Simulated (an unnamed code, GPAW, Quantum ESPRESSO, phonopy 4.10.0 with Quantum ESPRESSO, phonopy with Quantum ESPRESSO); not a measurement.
# SrMo (Pm-3m): zone-centre modes from displaced atoms

Is this structure of SrMo (Pm-3m) stable at the zone centre?

Calculated with Quantum ESPRESSO 7.5; DFT LDA, plane waves, GBRV ultrasoft pseudopotentials (first level).

The structure was built from a prototype and need not be the compound's stable phase.

## 1. Set-up

Symmetry: Pm-3m, No. 221, cubic system. The conventional cell has a = 4.063 Å, b = 4.063 Å, c = 4.063 Å, α = 90.00°, β = 90.00°, γ = 90.00°. Mo has 8 Sr at 3.52 Å nearest. Sr has 8 Mo at 3.52 Å nearest. Farther neighbours are not listed.

## 2. A first look

A cheap run with smearing and empty bands tells whether the crystal has a gap, which sets the smearing width and the k meshes later on.

This step: DFT LDA, scalar-relativistic, plane waves, PAW; PAW set soft_1 (unnamed code).

Input file input.yaml:

```yaml
crystal:
  lattice:
    - [4.06296208, 0.0, 0.0]
    - [0.0, 4.06296208, 0.0]
    - [0.0, 0.0, 4.06296208]
  atoms:
    - { symbol: Mo, position: [0.0, 0.0, 0.0] }
    - { symbol: Sr, position: [0.5, 0.5, 0.5] }
kpoints:
  mp_grid: { grid: [4, 4, 4] }
hamiltonian:
  xc: lda
  pseudopotentials: { kind: paw, paw: { folder: soft_1 }, xc_functional: pbe }
scf:
  occupations: { method: gaussian, width: 0.1 }
output:
  forces: true
  stress: true
  eigenvalues: true
```

On the command line:

```console
> dft run input.yaml --threads 4 --pin off --max-ram 9216MiB --backend cpu --events-out ev --progress --plain --runs-dir out
```

Numbers of over 12 decimals in the logs are rounded to 6 here.

Log:

```text
Engine: dft, aarch64-unknown-linux-gnu
Pseudopotentials: kind: paw
Pseudopotential: Mo, paw, valence charge 14, recommended cutoff 420 eV (normal), soft_1/Mo.paw
Pseudopotential: Sr, paw, valence charge 10, recommended cutoff 420 eV (normal), soft_1/Sr.paw
Functional definition: SPW92
  exchange = slater_x
  correlation = pw_c
Crystal: 2 atoms, lattice volume = 67.070 Å³
Basis set: ecut = 420 eV, 1357 PW (Γ)
Bands: 16, of which v1, the nominal top of the filled ones, is band 12 counted from 1 (11 counted from 0)
Symmetry: 48 space group operations
Space group: Pm-3m (ITA 221), of the structure as read, at distance tolerance 4.1e-5 Å
k-points: 10 of 64
Non-local potential: Mo, projectors of the file, l = 0: 3, l = 1: 2, l = 2: 2, l = 3: 1
Non-local potential: Sr, projectors of the file, l = 0: 3, l = 1: 2, l = 2: 2
PAW form: soft (Blöchl's): semilocal exchange-correlation on the pseudo side does not see the compensation charge
[...]
E_ewald      = -1886.151650
  E_core_change = 0.766950  (= ΣΔE_core)
  E_smearing   = -0.035741  (= −TS)
  E_closure    = -0.000000  (closes the sum)
  Σ components = -8282.859590   (vs F -8282.859590, Δ=0.00e0)
--- Forces (eV/Å), atoms counted from 1 ---
  atom   1  Mo    -0.00000000     0.00000000     0.00000000
  atom   2  Sr    -0.00000000    -0.00000000     0.00000000
  max |Σ_I F_I| component: 5.65e-30 eV/Å
--- Stress (GPa, compression-positive) ---
      -10.935396       0.000000       0.000000
        0.000000     -10.935396       0.000000
        0.000000       0.000000     -10.935396
  P = ⅓ Tr σ = -10.9354 GPa (-109.354 kbar)
--- Band table (eV; the first three rows and the last of 10) ---
  k-point 0: bands = [... 8 lower, 3.9131, 6.6217, 6.6217, 8.1329, 8.1329, 8.1329, 11.5546, 11.5546]
  k-point 1: bands = [... 8 lower, 4.6581, 6.8737, 6.9276, 8.0071, 8.0071, 8.2263, 10.6078, 10.9771]
  k-point 2: bands = [... 8 lower, 6.0926, 6.7482, 7.1953, 7.8939, 7.8939, 8.3262, 9.1043, 10.3541]
  k-point 9: bands = [... 8 lower, 7.2770, 7.2770, 7.2770, 8.6024, 8.6024, 8.6024, 8.8688, 8.8688]
[key lines of the parts left out:]
SCF converged after 8 iterations
Free energy (F): -8282.859590 eV
Fermi energy:    7.710771 eV
```

The job ended after 0.45 s (4 threads of Arm Neoverse V1, shared host; peak memory 0.29 GiB).

Worked out from the results:

```
pressure          : -10.94 GPa
volume per atom   : 33.54 Å³
gap on the k-mesh : 0 eV
```

No gap opens on this mesh, so smearing is kept; the start stands at -11 GPa.

## 3. The level's own cell, Quantum ESPRESSO LDA

A level has its own equilibrium cell, which is sought here; levels that aren't relaxed below take the first one's cell. Plane waves with GBRV ultrasoft potentials: the basis doesn't move with the atoms and converges with the cutoff.

This step: DFT LDA, plane waves, GBRV ultrasoft pseudopotentials (Quantum ESPRESSO 7.5).

Input file relax.py:

```python
import os
import numpy as np
from ase.io import read, write
from ase.calculators.espresso import Espresso, EspressoProfile
from ase.constraints import FixSymmetry
from ase.optimize import BFGS
from ase.filters import FrechetCellFilter

def calculator(label):
    return Espresso(profile=EspressoProfile(command='mpirun -n 4 pw.x -nk 4', pseudo_dir=os.path.abspath('pseudo')), directory=label,
                    pseudopotentials={'Mo': 'Mo.upf', 'Sr': 'Sr.upf'}, kpts=(10, 10, 10),
                    input_data=dict(ecutwfc=54.0, ecutrho=324.0, occupations='smearing', smearing='fd', degauss=0.00735, conv_thr=1e-10,
                                    mixing_beta=0.7, electron_maxstep=200, tprnfor=True, tstress=True, disk_io='none'))

atoms = read('POSCAR')
atoms.set_constraint(FixSymmetry(atoms, symprec=1e-3))
atoms.calc = calculator('relax')
opt = BFGS(FrechetCellFilter(atoms), trajectory='relax.traj')
if not opt.run(fmax=0.002, steps=80):
    raise RuntimeError('relaxation not converged')
print('cell', atoms.cell.cellpar().round(4), 'volume per atom', round(atoms.get_volume() / len(atoms), 4))
```

Input file POSCAR:

```
Mo Sr
 1.0000000000000000
     4.0629620800000001    0.0000000000000000    0.0000000000000000
     0.0000000000000000    4.0629620800000001    0.0000000000000000
     0.0000000000000000    0.0000000000000000    4.0629620800000001
 Mo  Sr 
   1   1
Direct
  0.0000000000000000  0.0000000000000000  0.0000000000000000
  0.5000000000000000  0.5000000000000000  0.5000000000000000
```

On the command line:

```console
> python relax.py
```

Log:

```text
[clock times left out]
Step          Energy          fmax
BFGS:    0    -2848.875897        2.188244
BFGS:    1    -2849.071884        2.005769
BFGS:    2    -2849.811454        0.323540
BFGS:    3    -2849.823216        0.108765
BFGS:    4    -2849.824992        0.003981
BFGS:    5    -2849.824989        0.000146
cell [ 3.567  3.567  3.567 90.    90.    90.   ] volume per atom 22.6918
```

Relaxation path:

```tsv
step	energy less that of the first step (eV)	volume (Å³)
1	0.0000	67.07
2	-0.1960	64.00
3	-0.9356	47.41
4	-0.9473	44.75
5	-0.9491	45.41
6	-0.9491	45.38
```

```tsv
cell as run	before	after	change
a (Å)	4.063	3.567	-12.2 %
b (Å)	4.063	3.567	-12.2 %
c (Å)	4.063	3.567	-12.2 %
volume (Å³/atom)	33.54	22.69	-32.3 %
```

Final coordinates:

```cif
data_structure
_symmetry_space_group_name_H-M 'P 1'
_symmetry_Int_Tables_number 1
_cell_length_a 3.5670
_cell_length_b 3.5670
_cell_length_c 3.5670
_cell_angle_alpha 90.000
_cell_angle_beta 90.000
_cell_angle_gamma 90.000
_cell_volume 45.38
loop_
_atom_site_label
_atom_site_type_symbol
_atom_site_fract_x
_atom_site_fract_y
_atom_site_fract_z
_atom_site_occupancy
Mo1 Mo 0.00000 0.00000 0.00000 1
Sr2 Sr 0.50000 0.50000 0.50000 1
```

Numbers from this step:

```
volume per atom : 22.69 Å³
```

The cutoff is raised for this step, since the stress converges more slowly than the forces and a low one would shrink the cell.

## 4. Forces on displaced atoms, Quantum ESPRESSO LDA (own cell)

At the zone centre all cells move alike, so single atoms of the unit cell are moved, by 0.03 Å along the few directions that symmetry leaves unlike.

Input file forces.py:

```python
import os
import numpy as np
from ase.io import read, write
from ase.calculators.espresso import Espresso, EspressoProfile
from glob import glob

def calculator(label):
    return Espresso(profile=EspressoProfile(command='mpirun -n 4 pw.x -nk 4', pseudo_dir=os.path.abspath('pseudo')), directory=label,
                    pseudopotentials={'Mo': 'Mo.upf', 'Sr': 'Sr.upf'}, kpts=(10, 10, 10),
                    input_data=dict(ecutwfc=40.0, ecutrho=240.0, occupations='smearing', smearing='fd', degauss=0.00735, conv_thr=1e-10,
                                    mixing_beta=0.7, electron_maxstep=200, tprnfor=True, tstress=False, disk_io='none'))

forces = []
for name in sorted(glob('POSCAR-*')):
    atoms = read(name, format='vasp')
    atoms.calc = calculator(name.replace('POSCAR', 'disp'))
    forces.append(atoms.get_forces())
    print(name, 'energy', round(atoms.get_potential_energy(), 6), 'eV  largest force', round(float(abs(forces[-1]).max()), 5), 'eV/A', flush=True)
np.save('forces.npy', np.array(forces))
```

Input file POSCAR:

```
Mo Sr
 1.0000000000000000
     3.5669723000000002    0.0000000000000000    0.0000000000000000
     0.0000000000000000    3.5669723000000002    0.0000000000000000
     0.0000000000000000    0.0000000000000000    3.5669723000000002
 Mo  Sr 
   1   1
Direct
  0.0000000000000000  0.0000000000000000  0.0000000000000000
  0.5000000000000000  0.5000000000000000  0.5000000000000000
```

Input file displace.py:

```python
import phonopy
from phonopy.interface.calculator import read_crystal_structure, write_supercells_with_displacements

cell, info = read_crystal_structure('POSCAR', interface_mode='vasp')
ph = phonopy.Phonopy(cell, supercell_matrix=[1, 1, 1], primitive_matrix='P')
ph.generate_displacements(distance=0.03)
write_supercells_with_displacements('vasp', ph.supercell, ph.supercells_with_displacements)
ph.save('phonopy_disp.yaml')
print(len(ph.supercells_with_displacements), 'displaced supercells of', len(ph.supercell), 'atoms')
```

On the command line:

```console
> python displace.py
> python forces.py
```

Log:

```text
POSCAR-001 energy -2849.807513 eV  largest force 0.14892 eV/A
POSCAR-002 energy -2849.807484 eV  largest force 0.14891 eV/A
```

The largest force component is 0.15 eV/Å. The forces are taken at 40 Ry, well under the cutoff of the relaxation, so they carry a larger basis error.

## 5. Force constants by phonopy, Quantum ESPRESSO LDA (own cell)

Forces over shifts give the constants, symmetry fills in the rest, and the drift of the forces is removed so that the acoustic modes vanish at Γ.

Input file phonons.py:

```python
import numpy as np
import phonopy

ph = phonopy.load('phonopy_disp.yaml', produce_fc=False, is_nac=False)
f = np.load('forces.npy')
ph.forces = f - f.mean(axis=1, keepdims=True)
ph.produce_force_constants()
ph.symmetrize_force_constants()
ph.run_qpoints([[0, 0, 0]])
print('THz', np.round(ph.qpoints.frequencies[0], 3))
ph.set_irreps([0, 0, 0], degeneracy_tolerance=0.05)
ph.show_irreps()
```

On the command line:

```console
> python phonons.py
```

Log:

```text
THz [-0.    -0.     0.     5.147  5.147  5.147]

-------------------------------
  Irreducible representations
-------------------------------
q-point: [0. 0. 0.]
Point group: m-3m
Point group at q-point: m-3m

Original rotation matrices:

     1         2         3         4         5         6
 --------  --------  --------  --------  --------  --------
  1  0  0  -1  0  0   0 -1  0   0  1  0  -1  0  0   1  0  0
  0  1  0   0 -1  0   1  0  0  -1  0  0   0 -1  0   0  1  0
  0  0  1   0  0 -1   0  0  1   0  0 -1   0  0  1   0  0 -1

     7         8         9        10        11        12
 --------  --------  --------  --------  --------  --------
  0  1  0   0 -1  0   1  0  0  -1  0  0   0 -1  0   0  1  0
 -1  0  0   1  0  0   0 -1  0   0  1  0  -1  0  0   1  0  0
  0  0  1   0  0 -1   0  0 -1   0  0  1   0  0 -1   0  0  1

    13        14        15        16        17        18
 --------  --------  --------  --------  --------  --------
 -1  0  0   1  0  0   0  1  0   0 -1  0   0  0  1   0  0 -1
  0  1  0   0 -1  0   1  0  0  -1  0  0   1  0  0  -1  0  0
  0  0 -1   0  0  1   0  0 -1   0  0  1   0  1  0   0 -1  0

    19        20        21        22        23        24
 --------  --------  --------  --------  --------  --------
  0  0  1   0  0 -1   0  0  1   0  0 -1   0  0  1   0  0 -1
  0 -1  0   0  1  0  -1  0  0   1  0  0   0  1  0   0 -1  0
  1  0  0  -1  0  0   0 -1  0   0  1  0  -1  0  0   1  0  0

    25        26        27        28        29        30
 --------  --------  --------  --------  --------  --------
  0  0 -1   0  0  1   0  0 -1   0  0  1   0  0 -1   0  0  1
  1  0  0  -1  0  0   0 -1  0   0  1  0  -1  0  0   1  0  0
  0 -1  0   0  1  0  -1  0  0   1  0  0   0  1  0   0 -1  0

    31        32        33        34        35        36
 --------  --------  --------  --------  --------  --------
  0  0 -1   0  0  1   0  1  0   0 -1  0   1  0  0  -1  0  0
[...]
37        38        39        40        41        42
 --------  --------  --------  --------  --------  --------
[...]
43        44        45        46        47        48
 --------  --------  --------  --------  --------  --------
[...]
Transformation matrix:

 1.000  0.000  0.000
 0.000  1.000  0.000
 0.000  0.000  1.000

Rotation matrices after transformation matrix:

     E         i        C4        S4       C4^2       sgh
 --------  --------  --------  --------  --------  --------
[...]
C4        S4       C4^2       sgh       C2        sgd
 --------  --------  --------  --------  --------  --------
[...]
C4^2       sgh       C2        sgd       C3        S6
 --------  --------  --------  --------  --------  --------
[...]
C2        sgd       C3        S6        C4        S4
 --------  --------  --------  --------  --------  --------
[...]
C3        S6        C2        sgd       C3        S6
 --------  --------  --------  --------  --------  --------
[...]
C4        S4        C3        S6        C4        S4
 --------  --------  --------  --------  --------  --------
[...]
0  1  0   0 -1  0   0  0  1   0  0 -1   0  0  1   0  0 -1
  1  0  0  -1  0  0   1  0  0  -1  0  0   0 -1  0   0  1  0

    C3        S6        C2        sgd       C3        S6
 --------  --------  --------  --------  --------  --------
  0 -1  0   0  1  0  -1  0  0   1  0  0   0 -1  0   0  1  0
  0  0  1   0  0 -1   0  0  1   0  0 -1   0  0 -1   0  0  1
 -1  0  0   1  0  0   0  1  0   0 -1  0   1  0  0  -1  0  0

    C2        sgd       C3        S6        C4        S4
 --------  --------  --------  --------  --------  --------
 -1  0  0   1  0  0   0  1  0   0 -1  0   1  0  0  -1  0  0
  0  0 -1   0  0  1   0  0 -1   0  0  1   0  0 -1   0  0  1
  0 -1  0   0  1  0  -1  0  0   1  0  0   0  1  0   0 -1  0

Character table:

  1 (  -0.000): T1u
    ( 3,   0.0) ( 3, 180.0) ( 1,   0.0) ( 1, 180.0) ( 1, 180.0) ( 1,   0.0)
    ( 1,   0.0) ( 1, 180.0) ( 1, 180.0) ( 1,   0.0) ( 1, 180.0) ( 1,   0.0)
    ( 1, 180.0) ( 1,   0.0) ( 1, 180.0) ( 1,   0.0) ( 0,   0.0) ( 0,   0.0)
    ( 1, 180.0) ( 1,   0.0) ( 0,   0.0) ( 0,   0.0) ( 1,   0.0) ( 1, 180.0)
    ( 0,   0.0) ( 0,   0.0) ( 1, 180.0) ( 1,   0.0) ( 0,   0.0) ( 0,   0.0)
    ( 1,   0.0) ( 1, 180.0) ( 0,   0.0) ( 0,   0.0) ( 1,   0.0) ( 1, 180.0)
    ( 0,   0.0) ( 0,   0.0) ( 1, 180.0) ( 1,   0.0) ( 0,   0.0) ( 0,   0.0)
    ( 1, 180.0) ( 1,   0.0) ( 0,   0.0) ( 0,   0.0) ( 1,   0.0) ( 1, 180.0)

  4 (   5.147): T1u
    ( 3,   0.0) ( 3, 180.0) ( 1,   0.0) ( 1, 180.0) ( 1, 180.0) ( 1,   0.0)
    ( 1,   0.0) ( 1, 180.0) ( 1, 180.0) ( 1,   0.0) ( 1, 180.0) ( 1,   0.0)
    ( 1, 180.0) ( 1,   0.0) ( 1, 180.0) ( 1,   0.0) ( 0,   0.0) ( 0,   0.0)
    ( 1, 180.0) ( 1,   0.0) ( 0,   0.0) ( 0,   0.0) ( 1,   0.0) ( 1, 180.0)
    ( 0,   0.0) ( 0,   0.0) ( 1, 180.0) ( 1,   0.0) ( 0,   0.0) ( 0,   0.0)
    ( 1,   0.0) ( 1, 180.0) ( 0,   0.0) ( 0,   0.0) ( 1,   0.0) ( 1, 180.0)
    ( 0,   0.0) ( 0,   0.0) ( 1, 180.0) ( 1,   0.0) ( 0,   0.0) ( 0,   0.0)
    ( 1, 180.0) ( 1,   0.0) ( 0,   0.0) ( 0,   0.0) ( 1,   0.0) ( 1, 180.0)
```

Numbers from this step:

| Property | Result |
| --- | --- |
| highest optical zone-centre mode (no LO-TO term) | 171.7 cm⁻¹ |
| lowest optical zone-centre mode | 171.7 cm⁻¹ |

No LO-TO term; unit eigenvectors of the mass-weighted matrix. Modes at Γ, with each element's share of the kinetic energy:

```tsv
mode	frequency (cm⁻¹)	symmetry	Mo %	Sr %
1	0.0	T1u	52	48
2	0.0	T1u	52	48
3	0.0	T1u	52	48
4	171.7	T1u	48	52
5	171.7	T1u	48	52
6	171.7	T1u	48	52
```

Displacements in mode 6 (171.7 cm⁻¹), the largest set to 1:
```
Mo1  0.00  0.00 -0.91
Sr2  0.00  0.00  1.00
```

The lowest optical mode at Γ lies at 172 cm⁻¹.

## 6. Forces on displaced atoms, GPAW LDA szp(dzp)

Atomic orbitals (szp(dzp)) on a grid make a smaller and less complete basis than plane waves.

This step: DFT LDA, scalar-relativistic, numerical atomic orbitals (szp(dzp)), GPAW PAW setups (GPAW 26.7.0).

Input file forces.py:

```python
import os
import numpy as np
from ase.io import read, write
from gpaw import GPAW, FermiDirac
from glob import glob
from ase.parallel import parprint, world

def calculator(label):
    return GPAW(mode='lcao', basis='szp(dzp)', h=0.14, xc='LDA', kpts={'size': (12, 12, 12), 'gamma': True},
                occupations=FermiDirac(0.1), convergence={'density': 1e-7}, maxiter=200, txt=label + '.txt')

forces = []
for name in sorted(glob('POSCAR-*')):
    atoms = read(name, format='vasp')
    atoms.calc = calculator(name.replace('POSCAR', 'disp'))
    forces.append(atoms.get_forces())
    parprint(name, 'energy', round(atoms.get_potential_energy(), 6), 'eV  largest force', round(float(abs(forces[-1]).max()), 5), 'eV/A', flush=True)
if world.rank == 0:
    np.save('forces.npy', np.array(forces))
```

POSCAR is that of step 4.

displace.py is that of step 4.

On the command line:

```console
> python displace.py
> mpirun -n 4 gpaw python forces.py
```

Log:

```text
POSCAR-001 energy -10.210783 eV  largest force 0.16866 eV/A
```

The run was cut off at its time limit.

The time allotted to this level ran out, so this level gives no phonons.

## 7. Outcome

| Property | Result |
| --- | --- |
| space group after relaxation | Pm-3m |
| highest optical zone-centre mode (no LO-TO term) (first level) | 171.7 cm⁻¹ |

What this shows: With Quantum ESPRESSO LDA the optical modes of SrMo at the zone centre lie at 172 cm⁻¹, so it is stable at Γ. No phonons were obtained from GPAW LDA szp(dzp). These are harmonic frequencies at zero temperature: anharmonic shifts and linewidths and thermal expansion are left out. In a metal the frequencies hang on the k mesh and the smearing, most of all near Kohn anomalies. The unnamed code's run uses PAW files made for PBE under another functional. The structure is a hypothetical one, built on a prototype.

[Host names and launcher messages were left out of these logs when they were recorded.]

[Logs are printed without paths, hosts, clocks, repeated set-up lines and the standing remarks that a program may print on its own settings, such as how far it seeks lower states.]

[Hosts, paths, dates, database ids (printed as entryN), source tags and the programs' standing remarks are cut or masked in the printed files.]
